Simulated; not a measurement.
# Li2O (111) on Mg(0001): work function and capacitance, part 5 of 6

Aim: how a film of Li2O (111) changes the work function of Mg(0001), and how thick it looks to a field.

Plane-wave DFT, PBE-D3(BJ), built-in PAW.

So far, work function, upper face (eV): step 2 (the bare metal) 3.77; step 3 (7 atoms, units 1) 3.20; step 10 (10 atoms, units 2) 3.13.

### Step 13. Field on, atoms free, 10 atoms, units 2, field 0.1 V/Å

The same pair of relaxations in the field for this thickness.

The input, input.yaml:

```yaml
crystal:
  lattice:
    - [3.2668333279, -2.9e-09, 0.0]
    - [-1.6334166614, 2.8291606533, 0.0]
    - [0.0, 0.0, 32.5360767532]
  atoms:
    - { symbol: Mg, position: [0.3333333333, 0.6666666667, 0.2766160182] }
    - { symbol: Mg, position: [0.0, 0.0, 0.355610785] }
    - { symbol: Mg, position: [0.3333333333, 0.6666666667, 0.4325423587] }
    - { symbol: Mg, position: [0.0, 0.0, 0.5102208199] }
    - { symbol: Li, position: [0.0, 0.0, 0.6080142196] }
    - { symbol: O, position: [0.6666666667, 0.3333333333, 0.6270983331] }
    - { symbol: Li, position: [0.3333333333, 0.6666666667, 0.6471875043] }
    - { symbol: Li, position: [0.6666666667, 0.3333333333, 0.6878828199] }
    - { symbol: O, position: [0.3333333333, 0.6666666667, 0.7083919306] }
    - { symbol: Li, position: [0.0, 0.0, 0.7269122722] }
kpoints:
  mp_grid: { grid: [12, 12, 1] }
hamiltonian:
  xc: pbe
  dispersion: d3bj
scf:
  occupations: { method: fermi_dirac, width: 0.1 }
  convergence: { dr2_threshold: 1.0e-10 }
efield:
  axis: 3
  dipole_correction: true
  ramp_position: 0.97
  ramp_width: 0.06
  amplitude: 0.1
relax:
  f_tol: 0.001
  max_steps: 60
  constraints: [{ sites: [0, 1] }]
output:
  write_potential: true
  write_density: true
  volumetric_format: npy
```

On the command line:

```bash
$ dft run input.yaml --threads 4 --pin off --max-ram 8192MiB --backend cpu --events-out ev --progress --plain --runs-dir out
```

Numbers of over 12 decimals in the logs are rounded to 6 here.

The log of the run:

```text
[...]
Crystal: 10 atoms, lattice volume = 300.711 Å³
Basis set: ecut = 420 eV, 6025 PW (Γ), exchange–correlation on 48×48×450 points (8 copies of the dense FFT grid, shifted against one another)
Bands: 42, of which v1, the nominal top of the filled ones, is band 32 counted from 1 (31 counted from 0)
Symmetry: 6 space group operations
[...]
- { symbol: Mg, position: [-1.480750980808371e-17, -3.330215459246149e-17, 0.510242] }
    - { symbol: Li, position: [-1.476117823828247e-17, -3.3348486162119167e-17, 0.607818] }
    - { symbol: O, position: [0.666667, 0.333333, 0.626743] }
    - { symbol: Li, position: [0.333333, 0.666667, 0.646947] }
    - { symbol: Li, position: [0.666667, 0.333333, 0.687644] }
    - { symbol: O, position: [0.333333, 0.666667, 0.708017] }
[...]
[key lines of the parts left out:]
SCF converged after 8 iterations
Free energy (F): -9655.717826 eV
Fermi energy:    0.530467 eV
Dipole field:    D = 0.072290 V/Å  (p = 0.120134 e·Å, saw-weighted, corrected)
```

Run time: 89 s. Hardware: 4 threads of Intel Xeon at 2.50GHz (Skylake/Cascade Lake), shared host; peak memory 0.7 GiB.

The steps of the relaxation:

```
step  energy less that of the first step (eV)  largest force component (eV/Å)
   1                                   0.0000                          0.0550
   2                                  -0.0002                          0.0214
   3                                  -0.0003                          0.0012
   4                                  -0.0003                          0.0005
   5                                  -0.0003                          0.0004
```

The run keeps the 6 symmetry operations that it works with, so distortions that break them were not tested.

The atoms that moved most (Å):

```
atom     dx     dy      dz  length
  O9  0.000  0.000  -0.012   0.012
  O6  0.000  0.000  -0.012   0.012
 Li7  0.000  0.000  -0.008   0.008
 Li8  0.000  0.000  -0.008   0.008
 Li5  0.000  0.000  -0.006   0.006
Li10  0.000  0.000  -0.005   0.005
```

The relaxed structure:

```xyz
10
Lattice="3.2668 0.0000 0.0000 -1.6334 2.8292 0.0000 0.0000 0.0000 32.5361" Properties=species:S:1:pos:R:3
Mg    0.0000    1.8861    9.0000
Mg    0.0000    0.0000   11.5702
Mg    0.0000    1.8861   14.0735
Mg    0.0000    0.0000   16.6013
Li    0.0000    0.0000   19.7760
O     1.6334    0.9431   20.3918
Li    0.0000    1.8861   21.0491
Li    1.6334    0.9431   22.3732
O     0.0000    1.8861   23.0361
Li    0.0000    0.0000   23.6457
```

The relaxation took 5 steps and lowered the energy by 2.6e-4 eV; the largest force on the free atoms ends at 4.0e-4 eV/Å.

The dipole is 0.120 e·Å.

### Step 14. Field on, atoms free, 10 atoms, units 2, field -0.1 V/Å

The opposite sign, again from the field-free geometry; the difference of the two cancels what relaxes without a field.

input.yaml, as its differences from that of step 13:

```diff
@@ -29,3 +29,3 @@
   ramp_width: 0.06
-  amplitude: 0.1
+  amplitude: -0.1
 relax:
```

The log of the run:

```text
[...]
Crystal: 10 atoms, lattice volume = 300.711 Å³
Basis set: ecut = 420 eV, 6025 PW (Γ), exchange–correlation on 48×48×450 points (8 copies of the dense FFT grid, shifted against one another)
Bands: 42, of which v1, the nominal top of the filled ones, is band 32 counted from 1 (31 counted from 0)
Symmetry: 6 space group operations
[...]
atoms:
    - { symbol: Mg, position: [0.333333, 0.666667, 0.2766160182] }
[...]
- { symbol: Mg, position: [0.333333, 0.666667, 0.432563] }
[...]
- { symbol: O, position: [0.666667, 0.333333, 0.627559] }
    - { symbol: Li, position: [0.333333, 0.666667, 0.647523] }
    - { symbol: Li, position: [0.666667, 0.333333, 0.688219] }
    - { symbol: O, position: [0.333333, 0.666667, 0.708850] }
[...]
[key lines of the parts left out:]
SCF converged after 9 iterations
Free energy (F): -9655.711346 eV
Fermi energy:    0.605380 eV
Dipole field:    D = -0.033280 V/Å  (p = -0.055306 e·Å, saw-weighted, corrected)
```

The job ended after 1.7 min (4 threads; peak memory 0.69 GiB).

Relaxation path:

```
step  energy less that of the first step (eV)  largest force component (eV/Å)
   1                                   0.0000                          0.0492
   2                                  -0.0002                          0.0212
   3                                  -0.0003                          0.0011
   4                                  -0.0003                          0.0007
   5                                  -0.0003                          0.0005
```

Forces are held to the 6 operations that the run works with; a distortion that breaks them can't arise in this run.

The atoms that moved most (Å):

```
atom     dx     dy     dz  length
  O6  0.000  0.000  0.015   0.015
  O9  0.000  0.000  0.015   0.015
 Li8  0.000  0.000  0.011   0.011
 Li7  0.000  0.000  0.011   0.011
 Li5  0.000  0.000  0.009   0.009
Li10  0.000  0.000  0.009   0.009
```

Final coordinates:

```cif
data_structure
_symmetry_space_group_name_H-M 'P 1'
_symmetry_Int_Tables_number 1
_cell_length_a 3.2668
_cell_length_b 3.2668
_cell_length_c 32.5361
_cell_angle_alpha 90.000
_cell_angle_beta 90.000
_cell_angle_gamma 120.000
_cell_volume 300.71
loop_
_atom_site_label
_atom_site_type_symbol
_atom_site_fract_x
_atom_site_fract_y
_atom_site_fract_z
_atom_site_occupancy
Mg1 Mg 0.33333 0.66667 0.27662 1
Mg2 Mg 0.00000 0.00000 0.35561 1
Mg3 Mg 0.33333 0.66667 0.43256 1
Mg4 Mg 0.00000 0.00000 0.51026 1
Li5 Li 0.00000 0.00000 0.60829 1
O6 O 0.66667 0.33333 0.62756 1
Li7 Li 0.33333 0.66667 0.64752 1
Li8 Li 0.66667 0.33333 0.68822 1
O9 O 0.33333 0.66667 0.70885 1
Li10 Li 0.00000 0.00000 0.72718 1
```

The relaxation took 5 steps and lowered the energy by 2.6e-4 eV; the largest force on the free atoms ends at 5.0e-4 eV/Å.

The dipole is -0.0553 e·Å.

### Step 15. Film on the metal, relaxed, 13 atoms, units 3

System of this step: 3 units of Li2O (111) on Mg(0001). The cell holds 13 atoms: 4 Mg, 6 Li and 3 O. Cell: a = 3.267 Å, b = 3.267 Å, c = 35.203 Å, α = 90.0°, β = 90.0°, γ = 120.0°. Regions: metal, 4 atoms (4 Mg); film, 9 atoms (6 Li and 3 O). Vacuum lies along c.

The next thickness, treated alike, to see whether the work function has settled and what the added layers screen.

The input, input.yaml:

```yaml
crystal:
  lattice:
    - [3.26683333, 0.0, 0.0]
    - [-1.63341666, 2.82916065, 0.0]
    - [0.0, 0.0, 35.2034349969]
  atoms:
    - { symbol: Mg, position: [0.33333333, 0.66666667, 0.2556568699] }
    - { symbol: Mg, position: [0.0, 0.0, 0.3286662167] }
    - { symbol: Mg, position: [0.33333333, 0.66666667, 0.4016755636] }
    - { symbol: Mg, position: [0.0, 0.0, 0.4746849104] }
    - { symbol: Li, position: [0.0, 0.0, 0.5549185581] }
    - { symbol: O, position: [0.66666666, 0.33333334, 0.5738610153] }
    - { symbol: Li, position: [0.33333333, 0.66666667, 0.5928034725] }
    - { symbol: Li, position: [0.66666666, 0.33333334, 0.6306883869] }
    - { symbol: O, position: [0.33333333, 0.66666667, 0.6496308441] }
    - { symbol: Li, position: [0.0, 0.0, 0.6685733013] }
    - { symbol: Li, position: [0.33333333, 0.66666667, 0.7064582157] }
    - { symbol: O, position: [0.0, 0.0, 0.7254006729] }
    - { symbol: Li, position: [0.66666666, 0.33333334, 0.7443431301] }
kpoints:
  mp_grid: { grid: [12, 12, 1] }
hamiltonian:
  xc: pbe
  dispersion: d3bj
scf:
  occupations: { method: fermi_dirac, width: 0.1 }
  convergence: { dr2_threshold: 1.0e-09 }
efield:
  axis: 3
  dipole_correction: true
  ramp_position: 0.97
  ramp_width: 0.06
relax:
  f_tol: 0.005
  max_steps: 90
  constraints: [{ sites: [0, 1] }]
output:
  write_potential: true
  write_density: true
  volumetric_format: npy
```

The log of the run:

```text
[...]
Crystal: 13 atoms, lattice volume = 325.364 Å³
Basis set: ecut = 420 eV, 6489 PW (Γ), exchange–correlation on 48×48×480 points (8 copies of the dense FFT grid, shifted against one another)
Bands: 51, of which v1, the nominal top of the filled ones, is band 38 counted from 1 (37 counted from 0)
Symmetry: 6 space group operations
[...]
- { symbol: Li, position: [0.666667, 0.333333, 0.635231] }
    - { symbol: O, position: [0.333333, 0.666667, 0.653572] }
    - { symbol: Li, position: [-5.408778805180995e-17, 3.7335902475856516e-17, 0.671982] }
    - { symbol: Li, position: [0.333333, 0.666667, 0.709140] }
    - { symbol: O, position: [-5.4087788051545154e-17, 3.733590247559173e-17, 0.728158] }
    - { symbol: Li, position: [0.666667, 0.333333, 0.745223] }
[key lines of the parts left out:]
SCF converged after 9 iterations
Free energy (F): -10636.360313 eV
Fermi energy:    0.827851 eV
Dipole field:    D = 0.018279 V/Å  (p = 0.032867 e·Å, saw-weighted, corrected)
Work function:   Φ+ = 3.1175 eV   Φ− = 3.7611 eV
```

The job ended after 2.5 min (4 threads; peak memory 0.85 GiB).

The steps of the relaxation:

```
step  energy less that of the first step (eV)  largest force component (eV/Å)
   1                                   0.0000                          0.4295
   2                                  -0.0560                          0.1294
   3                                  -0.0627                          0.0253
   4                                  -0.0636                          0.0470
   5                                  -0.0639                          0.0034
   6                                  -0.0640                          0.0057
   7                                  -0.0640                          0.0056
   8                                  -0.0640                          0.0029
```

The run keeps the 6 symmetry operations that it works with, so distortions that break them were not tested.

The atoms that moved most (Å):

```
atom     dx     dy      dz  length
 Li5  0.000  0.000   0.240   0.240
  O6  0.000  0.000   0.191   0.191
 Li7  0.000  0.000   0.177   0.177
 Li8  0.000  0.000   0.160   0.160
  O9  0.000  0.000   0.139   0.139
Li10  0.000  0.000   0.120   0.120
 Mg4  0.000  0.000  -0.109   0.109
 O12  0.000  0.000   0.097   0.097
```

The relaxed structure:

```cif
data_structure
_symmetry_space_group_name_H-M 'P 1'
_symmetry_Int_Tables_number 1
_cell_length_a 3.2668
_cell_length_b 3.2668
_cell_length_c 35.2034
_cell_angle_alpha 90.000
_cell_angle_beta 90.000
_cell_angle_gamma 120.000
_cell_volume 325.36
loop_
_atom_site_label
_atom_site_type_symbol
_atom_site_fract_x
_atom_site_fract_y
_atom_site_fract_z
_atom_site_occupancy
Mg1 Mg 0.33333 0.66667 0.25566 1
Mg2 Mg 0.00000 0.00000 0.32867 1
Mg3 Mg 0.33333 0.66667 0.39978 1
Mg4 Mg 0.00000 0.00000 0.47159 1
Li5 Li 0.00000 0.00000 0.56175 1
O6 O 0.66667 0.33333 0.57929 1
Li7 Li 0.33333 0.66667 0.59784 1
Li8 Li 0.66667 0.33333 0.63523 1
O9 O 0.33333 0.66667 0.65357 1
Li10 Li 0.00000 0.00000 0.67198 1
Li11 Li 0.33333 0.66667 0.70914 1
O12 O 0.00000 0.00000 0.72816 1
Li13 Li 0.66667 0.33333 0.74522 1
```

Running mean over 2.57 and then 2.667 Å of the planar mean; the ramp of the sawtooth is left out. The electron's electrostatic potential energy less the Fermi level by z:

```
z (Å)  electron's electrostatic potential energy less the Fermi level (eV)
    4                                                                 3.76
    5                                                                 3.71
    6                                                                 3.35
    7                                                                 1.59
    8                                                                -1.13
    9                                                                -3.32
   10                                                                -3.89
   11                                                                -3.90
   12                                                                -4.00
   13                                                                -4.02
   14                                                                -4.01
   15                                                                -3.99
   16                                                                -3.91
   17                                                                -2.75
   18                                                                -1.03
   19                                                               -0.477
   20                                                                -1.55
   21                                                                -2.52
   22                                                                -2.71
   23                                                                -2.71
   24                                                                -2.71
   25                                                                -2.52
   26                                                                -1.53
   27                                                                0.411
   28                                                                 2.22
   29                                                                 3.01
   30                                                                 3.11
   31                                                                 3.12
```

The relaxation took 8 steps and lowered the energy by 0.064 eV; the largest force on the free atoms ends at 0.0029 eV/Å.

By hand: a sheet of dipoles makes a step −p/(ε₀A) in the electron's potential. With e/ε₀ = 180.95 V·Å, p = 0.03287 e·Å and A = 9.24 Å², that is −180.95 × (0.03287) / 9.24 = -0.643 eV, and the two vacuum levels of the run differ by -0.644 eV.

The work function is now 3.12 eV, -0.65 eV from the bare metal.

### Step 16. Single point, 13 atoms, units 3, field 0.1 V/Å

The input, input.yaml:

```yaml
crystal:
  lattice:
    - [3.2668333279, -2.9e-09, 0.0]
    - [-1.6334166614, 2.8291606533, 0.0]
    - [0.0, 0.0, 35.2034349969]
  atoms:
    - { symbol: Mg, position: [0.3333333333, 0.6666666667, 0.2556568699] }
    - { symbol: Mg, position: [0.0, 0.0, 0.3286662167] }
    - { symbol: Mg, position: [0.3333333333, 0.6666666667, 0.3997753002] }
    - { symbol: Mg, position: [0.0, 0.0, 0.4715906823] }
    - { symbol: Li, position: [0.0, 0.0, 0.561749507] }
    - { symbol: O, position: [0.6666666667, 0.3333333333, 0.5792912025] }
    - { symbol: Li, position: [0.3333333333, 0.6666666667, 0.59784138] }
    - { symbol: Li, position: [0.6666666667, 0.3333333333, 0.6352305749] }
    - { symbol: O, position: [0.3333333333, 0.6666666667, 0.6535719833] }
    - { symbol: Li, position: [0.0, 0.0, 0.671981763] }
    - { symbol: Li, position: [0.3333333333, 0.6666666667, 0.7091400073] }
    - { symbol: O, position: [0.0, 0.0, 0.7281583808] }
    - { symbol: Li, position: [0.6666666667, 0.3333333333, 0.7452229907] }
kpoints:
  mp_grid: { grid: [12, 12, 1] }
hamiltonian:
  xc: pbe
  dispersion: d3bj
scf:
  occupations: { method: fermi_dirac, width: 0.1 }
  convergence: { dr2_threshold: 1.0e-10 }
efield:
  axis: 3
  dipole_correction: true
  ramp_position: 0.97
  ramp_width: 0.06
  amplitude: 0.1
output:
  write_potential: true
  write_density: true
  volumetric_format: npy
```

The log of the run:

```text
[...]
Crystal: 13 atoms, lattice volume = 325.364 Å³
Basis set: ecut = 420 eV, 6489 PW (Γ)
Bands: 51, of which v1, the nominal top of the filled ones, is band 38 counted from 1 (37 counted from 0)
Symmetry: 6 space group operations
[...]
k-points: 19 of 144 (time reversal used)
[...]
k-point 0: bands = [... 34 lower, -0.2641, -0.2641, -0.0634, -0.0634, 0.0924, 2.2223, 3.2858, 3.7129, ... 9 higher]
  k-point 1: bands = [... 34 lower, -0.3624, -0.3110, -0.2064, -0.1027, 0.1879, 2.3389, 3.4048, 3.8355, ... 9 higher]
  k-point 2: bands = [... 34 lower, -0.6025, -0.4420, -0.3805, -0.2087, 0.4895, 2.6807, 3.7535, 4.1968, ... 9 higher]
  k-point 18: bands = [... 34 lower, 0.2252, 0.2404, 0.3075, 0.9678, 0.9916, 1.0658, 2.2692, 2.6361, ... 9 higher]
[key lines of the parts left out:]
SCF converged after 18 iterations
Free energy (F): -10636.368322 eV
Fermi energy:    0.722337 eV
Dipole field:    D = 0.069002 V/Å  (p = 0.124070 e·Å, saw-weighted, corrected)
```

Wall time 48 s (4 threads); peak memory 0.87 GiB; 2.2 min of CPU time.

The dipole is 0.124 e·Å.

### Step 17. Single point, 13 atoms, units 3, field -0.1 V/Å

input.yaml, as its differences from that of step 16:

```diff
@@ -32,3 +32,3 @@
   ramp_width: 0.06
-  amplitude: 0.1
+  amplitude: -0.1
 output:
```

The log of the run:

```text
[...]
Crystal: 13 atoms, lattice volume = 325.364 Å³
Basis set: ecut = 420 eV, 6489 PW (Γ)
Bands: 51, of which v1, the nominal top of the filled ones, is band 38 counted from 1 (37 counted from 0)
Symmetry: 6 space group operations
[...]
k-points: 19 of 144 (time reversal used)
[...]
k-point 0: bands = [... 34 lower, -0.2999, -0.2999, -0.1529, -0.1529, 0.2800, 2.4662, 2.7270, 3.8377, ... 9 higher]
  k-point 1: bands = [... 34 lower, -0.4015, -0.3499, -0.2915, -0.1891, 0.3819, 2.5831, 2.8461, 3.9654, ... 9 higher]
  k-point 2: bands = [... 34 lower, -0.6455, -0.4868, -0.4214, -0.2890, 0.6972, 2.9243, 3.1986, 4.3457, ... 9 higher]
  k-point 18: bands = [... 34 lower, 0.4371, 0.4523, 0.5193, 1.1786, 1.2049, 1.2777, 2.4818, 2.8442, ... 9 higher]
[key lines of the parts left out:]
SCF converged after 20 iterations
Free energy (F): -10636.361742 eV
Fermi energy:    0.934058 eV
Dipole field:    D = -0.032267 V/Å  (p = -0.058018 e·Å, saw-weighted, corrected)
```

It took 49 s on 4 threads; peak memory 0.87 GiB.

The dipole is -0.0580 e·Å.

### Step 18. Field on, atoms free, 13 atoms, units 3, field 0.1 V/Å

The same pair of relaxations in the field for this thickness.

input.yaml, as its differences from that of step 17:

```diff
@@ -32,3 +32,7 @@
   ramp_width: 0.06
-  amplitude: -0.1
+  amplitude: 0.1
+relax:
+  f_tol: 0.001
+  max_steps: 60
+  constraints: [{ sites: [0, 1] }]
 output:
```

The log of the run:

```text
[...]
Crystal: 13 atoms, lattice volume = 325.364 Å³
Basis set: ecut = 420 eV, 6489 PW (Γ), exchange–correlation on 48×48×480 points (8 copies of the dense FFT grid, shifted against one another)
Bands: 51, of which v1, the nominal top of the filled ones, is band 38 counted from 1 (37 counted from 0)
Symmetry: 6 space group operations
[...]
- { symbol: O, position: [0.666667, 0.333333, 0.578958] }
    - { symbol: Li, position: [0.333333, 0.666667, 0.597605] }
    - { symbol: Li, position: [0.666667, 0.333333, 0.635020] }
    - { symbol: O, position: [0.333333, 0.666667, 0.653235] }
[...]
- { symbol: Li, position: [0.333333, 0.666667, 0.708923] }
    - { symbol: O, position: [-3.4081427089808716e-17, -2.3181555343183036e-17, 0.727814] }
    - { symbol: Li, position: [0.666667, 0.333333, 0.745078] }
[key lines of the parts left out:]
SCF converged after 9 iterations
Free energy (F): -10636.368551 eV
Fermi energy:    0.773802 eV
Dipole field:    D = 0.073347 V/Å  (p = 0.131884 e·Å, saw-weighted, corrected)
```

It took 2.1 min on 4 threads; peak memory 0.83 GiB.

The relaxation took 5 steps and lowered the energy by 3.9e-4 eV; the largest force on the free atoms ends at 6.0e-4 eV/Å.

The dipole is 0.132 e·Å.

(Continued in part 6 of 6.)

[Logs are printed without paths, hosts, clocks, repeated set-up lines and the standing remarks that a program may print on its own settings, such as how far it seeks lower states.]

[Hosts, paths, dates, database ids (printed as entryN), source tags and the programs' standing remarks are cut or masked in the printed files.]

[Maps of the electrostatic potential energy from the program leave out the sawtooth potential of an applied field or a dipole correction, so their vacuum need not be flat; planar profiles and work functions include it.]
